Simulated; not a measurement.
### BaLiGe (built on the sites of a database entry of BaLiSi): from the cell to its phonons

It takes space group P-6m2 (No. 187, hexagonal). Conventional cell: a = 4.945 Å, b = 4.945 Å, c = 3.894 Å, α = 90.00°, β = 90.00°, γ = 120.00°. Ba has 6 Ge at 3.46 Å and 6 Li at 3.46 Å nearest. Nearest to Li lie 3 Ge at 2.86 Å and 6 Ba at 3.46 Å. Ge has 3 Li at 2.86 Å and 6 Ba at 3.46 Å nearest. Farther neighbours are not listed.

```
Ba Li Ge
1.0
     4.94508    0.00000    0.00000
    -2.47254    4.28257    0.00000
     0.00000    0.00000    3.89362
Ba Li Ge
1 1 1
Direct
  0.66667 0.33333 0.00000
  0.00000 0.00000 0.50000
  0.33333 0.66667 0.50000
```

| Quantity | Value |
| --- | --- |
| method | DFT PBE+D4, scalar-relativistic, plane waves, PAW |
| program | unnamed code |
| settings of one run | cutoff 420 eV, 12×12×12 k-mesh, 2×2×2 q-mesh, Methfessel-Paxton occupations, smearing width 0.2 eV |
| cost | 4 runs, 8.9 min in all on 4 threads of Intel Xeon Platinum 8488C (Sapphire Rapids), shared host (the runs of this entry) |
| notes | The structure was built from a prototype and need not be the compound’s stable phase. The program’s warnings: vibrations at or below zero. With no gap, or one that is small against the smearing, the frequencies hang on the k mesh and the smearing, most of all near Kohn anomalies. The phonon runs are without spin polarisation, although the cell has an odd electron count. Spin-orbit coupling is left out, which can matter for the heavy elements here. In the phonons the program treats the change of the C6 weights of the dispersion term with coordination only in part. The starting cell was built on a prototype and not taken from a measurement, so the phase need not exist. The q mesh stands for a supercell only 7.8 Å across, so branches between the solved wavevectors are rough. These are harmonic frequencies at zero temperature: anharmonic shifts, linewidths and thermal expansion are left out. |
| space group after relaxation (within 0.01 Å) | P-6m2 |
| volume per atom | 27.5 Å³ |
| electronic character | no gap on this mesh |
| highest optical mode at the zone centre (no LO-TO term) | 297 cm⁻¹ |
| lowest optical zone-centre mode | 104 cm⁻¹ |
| lowest mode on the q mesh (acoustic modes at Γ apart) | -105 cm⁻¹ |
| highest frequency on the path or at a solved wavevector | 304 cm⁻¹ |
| imaginary modes on the 2×2×2 q mesh | yes |

Modes are clearly imaginary (beyond 10i cm⁻¹) at 2 of the 4 irreducible wavevectors, most at q = (0, -0.5, -0.5) (105.0i cm⁻¹), so this structure is not a minimum of the energy. The optical modes at Γ span 104 to 297 cm⁻¹.

[Logs are printed without paths, hosts, clocks, repeated set-up lines and the standing remarks that a program may print on its own settings, such as how far it seeks lower states.]

[Hosts, paths, dates, database ids (printed as entryN), source tags and the programs' standing remarks are cut or masked in the printed files.]
